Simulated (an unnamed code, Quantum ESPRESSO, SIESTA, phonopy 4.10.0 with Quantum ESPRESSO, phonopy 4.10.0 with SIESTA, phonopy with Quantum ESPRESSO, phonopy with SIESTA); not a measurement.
# CsSnH3 (Pm-3m): modes at Γ in several programs

Aim: the zone-centre modes of CsSnH3 (Pm-3m) from the forces on displaced atoms, in more than one program.

Calculated with Quantum ESPRESSO 7.5; DFT LDA, plane waves, GBRV ultrasoft pseudopotentials (first level).

This is a report of a sequence of runs, with most program output left out.

The structure was built from a prototype and need not be the compound's stable phase.

## 1. Set-up

The structure is cubic, space group Pm-3m (No. 221). The conventional cell has a = 4.520 Å, b = 4.520 Å, c = 4.520 Å, α = 90.00°, β = 90.00°, γ = 90.00°. Nearest to Cs lie 12 H at 3.20 Å. Sn has 6 H at 2.26 Å nearest. Nearest to H lie 2 Sn at 2.26 Å and 4 Cs at 3.20 Å and 8 H at 3.20 Å. Farther neighbours are not listed.

## 2. A first look

A cheap run with smearing and empty bands tells whether the crystal has a gap, which sets the smearing width and the k meshes later on.

This step: DFT LDA, scalar-relativistic, plane waves, PAW; PAW set soft_1 (unnamed code).

input.yaml

```yaml
crystal:
  lattice:
    - [4.5202, 0.0, 0.0]
    - [0.0, 4.5202, 0.0]
    - [0.0, 0.0, 4.5202]
  atoms:
    - { symbol: Cs, position: [0.0, 0.0, 0.0] }
    - { symbol: Sn, position: [0.5, 0.5, 0.5] }
    - { symbol: H, position: [0.5, 0.5, 0.0] }
    - { symbol: H, position: [0.5, 0.0, 0.5] }
    - { symbol: H, position: [0.0, 0.5, 0.5] }
kpoints:
  mp_grid: { grid: [4, 4, 4] }
hamiltonian:
  xc: lda
  pseudopotentials: { kind: paw, paw: { folder: soft_1 }, xc_functional: pbe }
scf:
  occupations: { method: gaussian, width: 0.1 }
output:
  forces: true
  stress: true
  eigenvalues: true
```

The run is started by

```console
$ dft run input.yaml --threads 4 --pin off --max-ram 9216MiB --backend cpu --events-out ev --progress --plain --runs-dir out
```

Run time: 1.1 s. Hardware: 4 threads of Arm Neoverse V1, shared host; peak memory 0.33 GiB.

Worked out from the results:

- pressure: -2.994 GPa
- volume per atom: 18.47 Å³
- gap on the k-mesh: 0 eV

No gap opens on this mesh, so smearing is kept; the start stands at -3.0 GPa.

## 3. Relaxing the cell, Quantum ESPRESSO LDA

A level has its own equilibrium cell, which is sought here; levels that aren't relaxed below take the first one's cell. Plane waves with GBRV ultrasoft potentials: the basis doesn't move with the atoms and converges with the cutoff.

This step: DFT LDA, plane waves, GBRV ultrasoft pseudopotentials (Quantum ESPRESSO 7.5).

relax.py

```python
import os
import numpy as np
from ase.io import read, write
from ase.calculators.espresso import Espresso, EspressoProfile
from ase.constraints import FixSymmetry
from ase.optimize import BFGS
from ase.filters import FrechetCellFilter

def calculator(label):
    return Espresso(profile=EspressoProfile(command='mpirun -n 4 pw.x -nk 4', pseudo_dir=os.path.abspath('pseudo')), directory=label,
                    pseudopotentials={'Cs': 'Cs.upf', 'Sn': 'Sn.upf', 'H': 'H.upf'}, kpts=(8, 8, 8),
                    input_data=dict(ecutwfc=54.0, ecutrho=324.0, occupations='smearing', smearing='fd', degauss=0.00735, conv_thr=1e-10,
                                    mixing_beta=0.7, electron_maxstep=200, tprnfor=True, tstress=True))

atoms = read('POSCAR')
atoms.set_constraint(FixSymmetry(atoms, symprec=1e-3))
atoms.calc = calculator('relax')
opt = BFGS(FrechetCellFilter(atoms), trajectory='relax.traj')
if not opt.run(fmax=0.002, steps=80):
    raise RuntimeError('relaxation not converged')
print('cell', atoms.cell.cellpar().round(4), 'volume per atom', round(atoms.get_volume() / len(atoms), 4))
```

POSCAR

```
Cs Sn H 
 1.0000000000000000
     4.5202000000000000    0.0000000000000000    0.0000000000000000
     0.0000000000000000    4.5202000000000000    0.0000000000000000
     0.0000000000000000    0.0000000000000000    4.5202000000000000
 Cs  Sn  H  
   1   1   3
Direct
  0.0000000000000000  0.0000000000000000  0.0000000000000000
  0.5000000000000000  0.5000000000000000  0.5000000000000000
  0.5000000000000000  0.5000000000000000  0.0000000000000000
  0.5000000000000000  0.0000000000000000  0.5000000000000000
  0.0000000000000000  0.5000000000000000  0.5000000000000000
```

The run is started by

```console
$ python relax.py
```

Relaxation path:

```tsv
step	energy less that of the first step (eV)	volume (Å³)
1	0.0000	92.36
2	-0.0071	92.01
3	-0.1254	81.61
4	-0.1229	80.03
5	-0.1236	80.21
```

```tsv
conventional cell, symmetrised	before	after	change
a (Å)	4.520	4.313	-4.6 %
b (Å)	4.520	4.313	-4.6 %
c (Å)	4.520	4.313	-4.6 %
volume (Å³/atom)	18.47	16.04	-13.1 %
```

The relaxed structure:

```
CELL_PARAMETERS angstrom
4.31272 0.00000 0.00000
0.00000 4.31272 0.00000
0.00000 0.00000 4.31272
ATOMIC_POSITIONS crystal
Cs 0.00000 0.00000 0.00000
Sn 0.50000 0.50000 0.50000
H 0.50000 0.50000 0.00000
H 0.50000 0.00000 0.50000
H 0.00000 0.50000 0.50000
```

Worked out from the results:

| Quantity | Value |
| --- | --- |
| volume per atom | 16.04 Å³ |

The cutoff is raised for this step, since the stress converges more slowly than the forces and a low one would shrink the cell.

## 4. Forces on displaced atoms, Quantum ESPRESSO LDA (own cell)

At the zone centre all cells move alike, so single atoms of the unit cell are moved, by 0.01 Å along the few directions that symmetry leaves unlike.

forces.py

```python
import os
import numpy as np
from ase.io import read, write
from ase.calculators.espresso import Espresso, EspressoProfile
from glob import glob

def calculator(label):
    return Espresso(profile=EspressoProfile(command='mpirun -n 4 pw.x -nk 4', pseudo_dir=os.path.abspath('pseudo')), directory=label,
                    pseudopotentials={'Cs': 'Cs.upf', 'Sn': 'Sn.upf', 'H': 'H.upf'}, kpts=(8, 8, 8),
                    input_data=dict(ecutwfc=40.0, ecutrho=240.0, occupations='smearing', smearing='fd', degauss=0.00735, conv_thr=1e-10,
                                    mixing_beta=0.7, electron_maxstep=200, tprnfor=True, tstress=False))

forces = []
for name in sorted(glob('POSCAR-*')):
    atoms = read(name, format='vasp')
    atoms.calc = calculator(name.replace('POSCAR', 'disp'))
    forces.append(atoms.get_forces())
    print(name, 'energy', round(atoms.get_potential_energy(), 6), 'eV  largest force', round(float(abs(forces[-1]).max()), 5), 'eV/A', flush=True)
np.save('forces.npy', np.array(forces))
```

POSCAR

```
Cs Sn H 
 1.0000000000000000
     4.3127158999999997    0.0000000000000000    0.0000000000000000
     0.0000000000000000    4.3127158999999997    0.0000000000000000
     0.0000000000000000    0.0000000000000000    4.3127158999999997
 Cs  Sn  H  
   1   1   3
Direct
  0.0000000000000000  0.0000000000000000  0.0000000000000000
  0.5000000000000000  0.5000000000000000  0.5000000000000000
  0.5000000000000000  0.5000000000000000  0.0000000000000000
  0.5000000000000000  0.0000000000000000  0.5000000000000000
  0.0000000000000000  0.5000000000000000  0.5000000000000000
```

displace.py

```python
import phonopy
from phonopy.interface.calculator import read_crystal_structure, write_supercells_with_displacements

cell, info = read_crystal_structure('POSCAR', interface_mode='vasp')
ph = phonopy.Phonopy(cell, supercell_matrix=[1, 1, 1], primitive_matrix='P')
ph.generate_displacements(distance=0.01)
write_supercells_with_displacements('vasp', ph.supercell, ph.supercells_with_displacements)
ph.save('phonopy_disp.yaml')
print(len(ph.supercells_with_displacements), 'displaced supercells of', len(ph.supercell), 'atoms')
```

The run is started by

```console
$ python displace.py
$ python forces.py
```

The largest force components lie between 0.024 and 0.042 eV/Å. The forces are taken at 40 Ry, well under the cutoff of the relaxation, so they carry a larger basis error.

## 5. Force constants by phonopy, Quantum ESPRESSO LDA (own cell)

Forces over shifts give the constants, symmetry fills in the rest, and the drift of the forces is removed so that the acoustic modes vanish at Γ.

phonons.py

```python
import numpy as np
import phonopy

ph = phonopy.load('phonopy_disp.yaml', produce_fc=False, is_nac=False)
f = np.load('forces.npy')
ph.forces = f - f.mean(axis=1, keepdims=True)
ph.produce_force_constants()
ph.symmetrize_force_constants()
ph.run_qpoints([[0, 0, 0]])
print('THz', np.round(ph.qpoints.frequencies[0], 3))
ph.set_irreps([0, 0, 0], degeneracy_tolerance=0.05)
ph.show_irreps()
```

The run is started by

```console
$ python phonons.py
```

Numbers from this step:

| Item | Value |
| --- | --- |
| highest optical zone-centre mode (no LO-TO term) | 642.2 cm⁻¹ |
| lowest optical zone-centre mode | -1277 cm⁻¹ |

No LO-TO term; unit eigenvectors of the mass-weighted matrix. The modes at Γ (shares of kinetic energy by element, %) (negative means imaginary):

```tsv
mode	frequency (cm⁻¹)	Cs %	Sn %	H %
1	-1277.2	0	0	100
2	-1277.2	0	0	100
3	-1277.2	0	0	100
4	0.0	52	47	1
5	0.0	52	47	1
6	0.0	52	47	1
7	94.2	48	52	0
8	94.2	48	52	0
9	94.2	48	52	0
10	642.1	0	0	100
11	642.1	0	0	100
12	642.1	0	0	100
13	642.2	0	1	99
14	642.2	0	1	99
15	642.2	0	1	99
```

Displacements in mode 2 (-1277.2 cm⁻¹), the largest set to 1:
```
Cs1  0.00  0.00  0.00
Sn2  0.00  0.00 -0.01
H3   0.00  0.01  1.00
H4   0.00 -0.31 -0.03
H5   0.00  0.01 -0.03
```

Displacements in mode 12 (642.1 cm⁻¹), the largest set to 1:
```
Cs1  0.00  0.00  0.00
Sn2  0.00  0.00  0.00
H3   0.00 -0.02  0.00
H4   0.00  0.00  1.00
H5   0.00  0.02 -1.00
```

The lowest optical mode at Γ is imaginary, 1277i cm⁻¹.

## 6. The level's own cell, SIESTA LDA DZP

A level has its own equilibrium cell, which is sought here; levels that aren't relaxed below take the first one's cell. Strictly confined atomic orbitals (DZP) keep the basis small; forces then carry an error of the basis and a ripple from the real-space grid.

This step: DFT LDA, numerical atomic orbitals (DZP), PseudoDojo norm-conserving pseudopotentials converted to PSML (SIESTA 5.4.2).

relax.py

```python
import os
import numpy as np
from ase.io import read, write
from ase.units import Rydberg
from ase.calculators.siesta import Siesta
from ase.calculators.siesta.parameters import Species
from ase.constraints import FixSymmetry
from ase.optimize import BFGS
from ase.filters import FrechetCellFilter

def calculator(label):
    return Siesta(label='siesta', directory=label, command='mpirun -n 4 siesta < PREFIX.fdf > PREFIX.out', xc='PW92', basis_set='DZP',
                  energy_shift=0.02 * Rydberg, mesh_cutoff=800 * Rydberg, spin='non-polarized', pseudo_path=os.path.abspath('pseudo'), symlink_pseudos=True,
                  species=[Species(symbol=e, basis_set='DZP', pseudopotential=e + '.psml') for e in ['Cs', 'Sn', 'H']],
                  fdf_arguments={'kgrid.MonkhorstPack': ['8 0 0 0.0', '0 8 0 0.0', '0 0 8 0.0'], 'SCF.DM.Tolerance': 1e-6, 'MaxSCFIterations': 200, 'SCF.MustConverge': True,
                                 'ElectronicTemperature': '0.1 eV', 'SCF.Mixer.Weight': 0.2, 'SCF.Mixer.History': 8, 'Diag.ParallelOverK': True,
                                 'Grid.CellSampling': ['0.5 0.5 0.0', '0.5 0.0 0.5', '0.0 0.5 0.5']})

atoms = read('POSCAR')
atoms.set_constraint(FixSymmetry(atoms, symprec=1e-3))
atoms.calc = calculator('relax')
opt = BFGS(FrechetCellFilter(atoms), trajectory='relax.traj')
if not opt.run(fmax=0.002, steps=80):
    raise RuntimeError('relaxation not converged')
print('cell', atoms.cell.cellpar().round(4), 'volume per atom', round(atoms.get_volume() / len(atoms), 4))
```

POSCAR is that of step 4.

The run is started by

```console
$ python relax.py
```

Relaxation path:

```tsv
step	energy less that of the first step (eV)	volume (Å³)
1	0.0000	80.21
2	-0.0003	80.16
3	-0.0049	78.14
4	-0.0050	78.32
```

```tsv
conventional cell, symmetrised	before	after	change
a (Å)	4.313	4.278	-0.8 %
b (Å)	4.313	4.278	-0.8 %
c (Å)	4.313	4.278	-0.8 %
volume (Å³/atom)	16.04	15.66	-2.4 %
```

The relaxed structure:

```
CELL_PARAMETERS angstrom
4.27844 0.00000 0.00000
0.00000 4.27844 0.00000
0.00000 0.00000 4.27844
ATOMIC_POSITIONS crystal
Cs 0.00000 0.00000 0.00000
Sn 0.50000 0.50000 0.50000
H 0.50000 0.50000 0.00000
H 0.50000 0.00000 0.50000
H 0.00000 0.50000 0.50000
```

Numbers from this step:

```
volume per atom : 15.66 Å³
```

Its volume is 2.4 % below that of the first level.

## 7. Displaced cells, SIESTA LDA DZP (own cell)

forces.py

```python
import os
import numpy as np
from ase.io import read, write
from ase.units import Rydberg
from ase.calculators.siesta import Siesta
from ase.calculators.siesta.parameters import Species
from glob import glob

def calculator(label):
    return Siesta(label='siesta', directory=label, command='mpirun -n 4 siesta < PREFIX.fdf > PREFIX.out', xc='PW92', basis_set='DZP',
                  energy_shift=0.02 * Rydberg, mesh_cutoff=800 * Rydberg, spin='non-polarized', pseudo_path=os.path.abspath('pseudo'), symlink_pseudos=True,
                  species=[Species(symbol=e, basis_set='DZP', pseudopotential=e + '.psml') for e in ['Cs', 'Sn', 'H']],
                  fdf_arguments={'kgrid.MonkhorstPack': ['8 0 0 0.0', '0 8 0 0.0', '0 0 8 0.0'], 'SCF.DM.Tolerance': 1e-6, 'MaxSCFIterations': 200, 'SCF.MustConverge': True,
                                 'ElectronicTemperature': '0.1 eV', 'SCF.Mixer.Weight': 0.2, 'SCF.Mixer.History': 8, 'Diag.ParallelOverK': True,
                                 'Grid.CellSampling': ['0.5 0.5 0.0', '0.5 0.0 0.5', '0.0 0.5 0.5']})

forces = []
for name in sorted(glob('POSCAR-*')):
    atoms = read(name, format='vasp')
    atoms.calc = calculator(name.replace('POSCAR', 'disp'))
    forces.append(atoms.get_forces())
    print(name, 'energy', round(atoms.get_potential_energy(), 6), 'eV  largest force', round(float(abs(forces[-1]).max()), 5), 'eV/A', flush=True)
np.save('forces.npy', np.array(forces))
```

POSCAR

```
Cs Sn H 
 1.0000000000000000
     4.2784378000000016    0.0000000000000000    0.0000000000000000
     0.0000000000000000    4.2784378000000016    0.0000000000000000
     0.0000000000000000    0.0000000000000000    4.2784378000000016
 Cs  Sn  H  
   1   1   3
Direct
  0.0000000000000000  0.0000000000000000  0.0000000000000000
  0.5000000000000000  0.5000000000000000  0.5000000000000000
  0.5000000000000000  0.5000000000000000  0.0000000000000000
  0.5000000000000000  0.0000000000000000  0.5000000000000000
  0.0000000000000000  0.5000000000000000  0.5000000000000000
```

displace.py is that of step 4.

The run is started by

```console
$ python displace.py
$ python forces.py
```

Worked out from the results:

```yaml
net_force_left_over_by_displaced_cell: 4.00e-5, 1.90e-4, 3.50e-4 eV/Å
```

The largest force components lie between 0.028 and 0.049 eV/Å.

## 8. Force constants by phonopy, SIESTA LDA DZP (own cell)

phonons.py is that of step 5.

The run is started by

```console
$ python phonons.py
```

Numbers from this step:

- highest optical zone-centre mode (no LO-TO term): 695.6 cm⁻¹
- lowest optical zone-centre mode: -1317 cm⁻¹

No LO-TO term; unit eigenvectors of the mass-weighted matrix. Modes at Γ, with each element's share of the kinetic energy (negative means imaginary):

```tsv
mode	frequency (cm⁻¹)	symmetry	Cs %	Sn %	H %
1	-1317.4	T1u	0	0	99
2	-1317.4	T1u	0	0	99
3	-1317.4	T1u	0	0	99
4	0.0	T1u	52	47	1
5	0.0	T1u	52	47	1
6	0.0	T1u	52	47	1
7	105.0	T1u	48	52	0
8	105.0	T1u	48	52	0
9	105.0	T1u	48	52	0
10	680.5	T1u	0	1	99
11	680.5	T1u	0	1	99
12	680.5	T1u	0	1	99
13	695.6	T2u	0	0	100
14	695.6	T2u	0	0	100
15	695.6	T2u	0	0	100
```

The highest optical mode goes from 642 cm⁻¹ in the first level to 696 cm⁻¹, in a cell 2.4 % smaller, which alone would push it that way.

## 9. Side by side: Quantum ESPRESSO LDA GBRV ultrasoft 40 (own cell) and SIESTA LDA DZP (own cell)

Modes are matched by rank at each shared wavevector, so modes of unlike symmetry can be paired where their order differs.

The SIESTA run has an energy shift of 0.02 Ry.

Numbers from this step:

| Item | Value |
| --- | --- |
| root-mean-square difference | 38.9 cm⁻¹ |
| largest difference | 53.37 cm⁻¹ |

Mode numbers are those of the first run; the acoustic modes at Γ are left out. Frequencies side by side, by row:

```tsv
q (reciprocal lattice)	mode	Quantum ESPRESSO LDA GBRV ultrasoft 40 (own cell) (cm⁻¹)	SIESTA LDA DZP (own cell) (cm⁻¹)
0 0 0	1	-1277	-1317
0 0 0	2	-1277	-1317
0 0 0	3	-1277	-1317
0 0 0	7	94.17	105
0 0 0	8	94.17	105
0 0 0	9	94.17	105
0 0 0	10	642.1	680.5
0 0 0	11	642.1	680.5
0 0 0	12	642.1	680.5
0 0 0	13	642.2	695.6
0 0 0	14	642.2	695.6
0 0 0	15	642.2	695.6
```

The largest difference on the solved modes is 53.4 cm⁻¹, 4.2 % of the first level's largest frequency in size, between 642 and 696 cm⁻¹ as paired by rank.

(Continued in part 2 of 2.)

[Host names and launcher messages were left out of these logs when they were recorded.]

[Logs are printed without paths, hosts, clocks, repeated set-up lines and the standing remarks that a program may print on its own settings, such as how far it seeks lower states.]

[Hosts, paths, dates, database ids (printed as entryN), source tags and the programs' standing remarks are cut or masked in the printed files.]
